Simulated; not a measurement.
# Photoemission of amorphous Li3PO4, part 5 of 7

How wide do site differences make the core lines of amorphous Li3PO4?

DFT, PBE, plane-wave PAW, scalar-relativistic; PAW set soft_1.

So far. Step 5 (Dynamics at 300 K): Beyond half the shortest lattice vector, 3.5 Å, g(r) counts periodic images.

### 6. Relaxing the atoms

The quenched cell is relaxed to a local minimum.

Contents of input.yaml:

```yaml
crystal:
  lattice:
    - [7.0445875926, 0.0, 0.0]
    - [0.0, 7.0445875926, 0.0]
    - [0.0, 0.0, 7.0445875926]
  atoms:
    - { symbol: Li, position: [0.1323967326, 0.3123558636, 1.2345322499] }
    - { symbol: Li, position: [0.0643372198, 0.4629170501, 0.6682267671] }
    - { symbol: Li, position: [-0.4794866341, 0.9783193686, 0.9992380528] }
    - { symbol: Li, position: [0.2239836559, -0.1312284402, 0.280494177] }
    - { symbol: Li, position: [-0.0683588658, 0.6486167155, 0.3245342548] }
    - { symbol: Li, position: [0.2935976445, 0.5444898357, 0.9168725349] }
    - { symbol: Li, position: [0.6839980463, 0.9526127494, 0.3379332107] }
    - { symbol: Li, position: [-0.373153468, 0.3152132951, 0.1846089366] }
    - { symbol: Li, position: [0.5386351759, -0.1162390337, 1.6497501399] }
    - { symbol: Li, position: [0.8330597759, 0.2393035612, 0.9315476029] }
    - { symbol: Li, position: [-0.1284676559, 0.8897983767, 0.0278965932] }
    - { symbol: Li, position: [0.5516622075, 0.3123710035, 0.6678499725] }
    - { symbol: P, position: [0.3769424108, 0.5840677941, 0.4350407906] }
    - { symbol: P, position: [0.2110406099, 1.1106805925, -0.1298809701] }
    - { symbol: P, position: [-0.0528578143, 1.0735775733, 0.543901846] }
    - { symbol: P, position: [0.6997101087, 0.5887982062, 0.9099054591] }
    - { symbol: O, position: [0.118172863, 0.3038699795, -0.0831783689] }
    - { symbol: O, position: [0.7351487794, 1.1050815164, 0.5613407829] }
    - { symbol: O, position: [-0.1664004579, 0.6233184896, 0.0880373132] }
    - { symbol: O, position: [0.373270084, 0.1029340299, 0.7287924065] }
    - { symbol: O, position: [-0.2755478134, 1.0852296266, 0.1241841319] }
    - { symbol: O, position: [0.290884155, 0.5618426827, 0.6353316413] }
    - { symbol: O, position: [0.5448339648, 0.427620189, -0.0593834226] }
    - { symbol: O, position: [0.2443902189, 0.9793351979, 1.0385428852] }
    - { symbol: O, position: [0.0238149128, 0.0150593847, 0.7635864613] }
    - { symbol: O, position: [-0.0234868348, -0.0993227305, 0.4192352432] }
    - { symbol: O, position: [0.4750789459, 0.7868465716, 0.4166312805] }
    - { symbol: O, position: [0.1991914267, 0.5737594334, 0.2790172247] }
    - { symbol: O, position: [0.6078302329, 0.7766469091, 0.8728515148] }
    - { symbol: O, position: [0.5068871412, 0.4182731794, 0.4016711105] }
    - { symbol: O, position: [-0.1903610486, 0.5229874329, 0.7301262716] }
    - { symbol: O, position: [0.0507150726, 0.2519218874, 0.4941172868] }
kpoints:
  mp_grid: { grid: [2, 2, 2] }
scf:
  occupations: { method: fermi_dirac, width: 0.03 }
  n_extra_bands: 24
hamiltonian:
  xc: pbe
  pseudopotentials: { kind: paw, paw: { folder: soft_1 } }
output:
  forces: true
relax:
  f_tol: 0.05
  max_steps: 60
```

Started as:

```bash
$ dft run input.yaml --threads 8 --pin off --max-ram 23552MiB --backend cpu --events-out ev --progress --plain --runs-dir out
```

Numbers of over 12 decimals in the logs are rounded to 6 here.

What it wrote:

```text
[...]
Crystal: 32 atoms, lattice volume = 349.596 Å³
Basis set: ecut = 420 eV, 6859 PW (Γ), exchange–correlation on 96×96×96 points (8 copies of the dense FFT grid, shifted against one another)
Bands: 100, of which v1, the nominal top of the filled ones, is band 76 counted from 1 (75 counted from 0)
Symmetry: 1 space group operations
[...]
k-points: 8
[...]
SCF iter   1: F=—  HF=-14601.668357 eV  |F-HF|=—  |Δ(HF+E_count)|=         —  Δρ=1.03e-1  dr2=4.53e1  ethr=3.10e-3  ⟨swp⟩=7.0  Hψ=3707  notcnv=0  defer=46
[...]
SCF iter   9: F=-14588.713583 eV  HF=-14588.713587 eV  |F-HF|=4.03e-6  |Δ(HF+E_count)|=   9.22e-5  Δρ=6.82e-5  dr2=1.30e-5  ethr=3.86e-8  ⟨swp⟩=5.5  Hψ=2733  notcnv=0
SCF 1 converged in 9 iterations: F = -14588.713583 eV  dr2 = 1.30e-5
[...]
relax step   1: F+E_penalty+E_count = -14588.71358265 eV  Δ(F+E_penalty+E_count) = +0.000e0 eV  max|allowed force component| = 1.863e0 eV/Å  Δτ_max = 0.0000 Å  (9 SCF iters, dr2 threshold 6.25e-5 eV, accepted)
[...]
SCF iter   6: F=-14589.394217 eV  HF=-14589.394214 eV  |F-HF|=3.28e-6  |Δ(HF+E_count)|=   5.27e-6  Δρ=5.34e-5  dr2=7.31e-6  ethr=5.43e-8  ⟨swp⟩=5.0  Hψ=2416  notcnv=0
SCF 2 converged in 6 iterations: F = -14589.394217 eV  dr2 = 7.31e-6
relax step   2: F+E_penalty+E_count = -14589.39421742 eV  Δ(F+E_penalty+E_count) = -6.806e-1 eV  max|allowed force component| = 1.350e0 eV/Å  Δτ_max = 0.0815 Å  (6 SCF iters, dr2 threshold 1.00e-4 eV, accepted)
[...]
SCF iter   7: F=-14589.715465 eV  HF=-14589.715466 eV  |F-HF|=6.85e-7  |Δ(HF+E_count)|=   3.12e-5  Δρ=4.27e-5  dr2=5.71e-6  ethr=1.99e-8  ⟨swp⟩=4.0  Hψ=2139  notcnv=0
SCF 3 converged in 7 iterations: F = -14589.715465 eV  dr2 = 5.71e-6
relax step   3: F+E_penalty+E_count = -14589.71546517 eV  Δ(F+E_penalty+E_count) = -3.212e-1 eV  max|allowed force component| = 6.791e-1 eV/Å  Δτ_max = 0.2000 Å  (7 SCF iters, dr2 threshold 1.00e-4 eV, accepted)
[...]
relax step   4: F+E_penalty+E_count = -14589.85184509 eV  Δ(F+E_penalty+E_count) = -1.364e-1 eV  max|allowed force component| = 9.438e-1 eV/Å  Δτ_max = 0.2000 Å  (7 SCF iters, dr2 threshold 1.00e-4 eV, accepted)
[...]
relax step   5: F+E_penalty+E_count = -14589.91645268 eV  Δ(F+E_penalty+E_count) = -6.461e-2 eV  max|allowed force component| = 4.717e-1 eV/Å  Δτ_max = 0.0433 Å  (6 SCF iters, dr2 threshold 1.00e-4 eV, accepted)
[...]
relax step   6: F+E_penalty+E_count = -14589.96991485 eV  Δ(F+E_penalty+E_count) = -5.346e-2 eV  max|allowed force component| = 1.658e-1 eV/Å  Δτ_max = 0.2000 Å  (6 SCF iters, dr2 threshold 5.56e-5 eV, accepted)
[...]
relax step   7: F+E_penalty+E_count = -14589.99021995 eV  Δ(F+E_penalty+E_count) = -2.031e-2 eV  max|allowed force component| = 1.309e-1 eV/Å  Δτ_max = 0.2000 Å  (7 SCF iters, dr2 threshold 3.39e-6 eV, accepted)
SCF iter   1: F=—  HF=-14589.988872 eV  |F-HF|=—  |Δ(HF+E_count)|=         —  Δρ=3.63e-3  dr2=2.32e-2  ethr=1.45e-4  ⟨swp⟩=4.6  Hψ=1661  notcnv=0  defer=147
[...]
SCF iter   8: F=-14589.999342 eV  HF=-14589.999342 eV  |F-HF|=2.12e-8  |Δ(HF+E_count)|=   2.78e-7  Δρ=4.95e-6  dr2=6.49e-8  ethr=6.58e-11  ⟨swp⟩=5.9  Hψ=2801  notcnv=0
SCF 8 converged in 8 iterations: F = -14589.999342 eV  dr2 = 6.49e-8
relax step   8: F+E_penalty+E_count = -14589.99934173 eV  Δ(F+E_penalty+E_count) = -9.122e-3 eV  max|allowed force component| = 2.644e-2 eV/Å  Δτ_max = 0.0814 Å  (8 SCF iters, accepted)
SCF converged after 8 iterations
Free energy (F): -14589.999342 eV
[...]
Internal energy: -14589.999342 eV  (E = F + TS)
E sigma→0 (E₀):  -14589.999342 eV
Fermi energy:    5.242639 eV
[...]
--- Forces (eV/Å), atoms counted from 1 ---
  atom   1  Li     0.00225788     0.00264705     0.00989451
  atom   2  Li     0.00572646    -0.01212323    -0.00170990
  atom   3  Li    -0.00059025    -0.01509820     0.00030337
  atom   4  Li    -0.01261251     0.01162467     0.00238691
  atom   5  Li     0.00343681    -0.01637259    -0.00525885
  atom   6  Li     0.01030907     0.00220367    -0.01013424
  atom   7  Li    -0.00680926     0.00965978    -0.00619179
  atom   8  Li     0.00344884     0.00896782     0.00480699
  atom   9  Li    -0.00234471     0.00744603     0.00915260
  atom  10  Li    -0.02037142     0.01023852     0.00476713
  atom  11  Li    -0.00740588    -0.01204332     0.00733058
  atom  12  Li     0.00395269    -0.00374644    -0.01036946
  atom  13  P     -0.01516705    -0.02274701     0.00865310
  atom  14  P      0.01799828    -0.00570270     0.00691231
  atom  15  P     -0.00411343     0.02643624    -0.00048403
  atom  16  P     -0.00277945    -0.02590058    -0.01297304
  atom  17  O     -0.00510326     0.00031754     0.00398009
  atom  18  O      0.00619484    -0.00244716    -0.00179403
  atom  19  O      0.00911648     0.01068396    -0.00518586
  atom  20  O      0.00122568    -0.01210362    -0.00541506
  atom  21  O      0.00728713    -0.01281868    -0.00221161
  atom  22  O      0.00248492     0.01258408    -0.00126811
  atom  23  O     -0.00442445     0.00724850     0.00066753
  atom  24  O     -0.02281922     0.01022989    -0.01632898
  atom  25  O      0.01167293     0.00590347     0.00474106
  atom  26  O     -0.00016652    -0.01860141    -0.00875485
  atom  27  O      0.01216373     0.01058674     0.00216639
  atom  28  O      0.00123864     0.01227265    -0.00069834
  atom  29  O      0.00638280    -0.00004036     0.00072249
  atom  30  O     -0.00393508    -0.00163137    -0.00402725
  atom  31  O     -0.00044281     0.01388491     0.02475161
  atom  32  O      0.00414908    -0.00152652     0.00161011
  max |Σ_I F_I| component: 4.14e-5 eV/Å
--- Relaxed structure (8 steps of the walk, 8 accepted, 0 SCFs on fresh bases) ---
  F+E_penalty+E_count = -14589.99934173 eV   max|allowed force component| = 2.644e-2 eV/Å
  atoms:
    - { symbol: Li, position: [0.142773, 0.316189, 1.231429] }
    - { symbol: Li, position: [0.043437, 0.444289, 0.667840] }
    - { symbol: Li, position: [-0.470087, 0.993841, 0.975407] }
    - { symbol: Li, position: [0.227796, -0.141272, 0.273027] }
    - { symbol: Li, position: [-0.051517, 0.643969, 0.316194] }
    - { symbol: Li, position: [0.292406, 0.542015, 0.913948] }
    - { symbol: Li, position: [0.674825, 0.943353, 0.313352] }
    - { symbol: Li, position: [-0.393604, 0.314417, 0.204232] }
    - { symbol: Li, position: [0.525737, -0.096999, 1.636339] }
    - { symbol: Li, position: [0.851357, 0.256528, 0.946260] }
    - { symbol: Li, position: [-0.138448, 0.900810, -0.0087413] }
    - { symbol: Li, position: [0.583064, 0.300655, 0.645933] }
    - { symbol: P, position: [0.364879, 0.586791, 0.444777] }
    - { symbol: P, position: [0.206981, 1.109446, -0.128267] }
    - { symbol: P, position: [-0.055177, 1.059725, 0.537963] }
    - { symbol: P, position: [0.698164, 0.589184, 0.921477] }
    - { symbol: O, position: [0.131867, 0.305681, -0.064145] }
    - { symbol: O, position: [0.730501, 1.078349, 0.562810] }
    - { symbol: O, position: [-0.151891, 0.629827, 0.079359] }
    - { symbol: O, position: [0.382666, 0.114955, 0.747142] }
    - { symbol: O, position: [-0.274352, 1.098087, 0.107986] }
    - { symbol: O, position: [0.272111, 0.587442, 0.644813] }
    - { symbol: O, position: [0.528210, 0.478379, 0.00256474] }
    - { symbol: O, position: [0.239040, 0.980242, 1.043196] }
    - { symbol: O, position: [0.024843, 0.014304, 0.759279] }
    - { symbol: O, position: [-0.00793575, -0.112881, 0.416531] }
    - { symbol: O, position: [0.461506, 0.784594, 0.405822] }
    - { symbol: O, position: [0.204467, 0.571619, 0.289261] }
    - { symbol: O, position: [0.638543, 0.784757, 0.842463] }
    - { symbol: O, position: [0.504009, 0.420342, 0.423132] }
    - { symbol: O, position: [-0.209466, 0.460774, 0.765469] }
    - { symbol: O, position: [0.044757, 0.241644, 0.476500] }
```

Run time: 16 s. Hardware: 8 threads of Arm Neoverse V1, shared host; peak memory 1.5 GiB.

The steps of the relaxation:

```tsv
step	energy less that of the first step (eV)	largest force component (eV/Å)
1	0.0000	1.8633
2	-0.6806	1.3502
3	-1.0019	0.6791
4	-1.1383	0.9438
5	-1.2029	0.4717
6	-1.2563	0.1658
7	-1.2766	0.1309
8	-1.2858	0.0264
```

The atoms that moved most (Å):

```tsv
atom	dx	dy	dz	length
O23	-0.117	0.358	0.436	0.576
O31	-0.135	-0.438	0.249	0.522
O29	0.216	0.057	-0.214	0.310
Li12	0.221	-0.083	-0.154	0.282
Li11	-0.070	0.078	-0.258	0.279
O22	-0.132	0.180	0.067	0.233
Li3	0.066	0.109	-0.168	0.211
Li10	0.129	0.121	0.104	0.205
```

This step gave:

| Property | Result |
| --- | --- |
| free energy | -14589.9993 eV |
| Fermi energy | 5.243 eV |
| gap by band count | 4.242 eV |

The relaxation ends 40 meV an atom lower, with a largest force component of 0.026 eV/Å.

[end of part 5 of 7]

[Logs are printed without paths, hosts, clocks, repeated set-up lines and the standing remarks that a program may print on its own settings, such as how far it seeks lower states.]

[Hosts, paths, dates, database ids (printed as entryN), source tags and the programs' standing remarks are cut or masked in the printed files.]

[Maps of the electrostatic potential energy from the program leave out the sawtooth potential of an applied field or a dipole correction, so their vacuum need not be flat; work functions include it.]
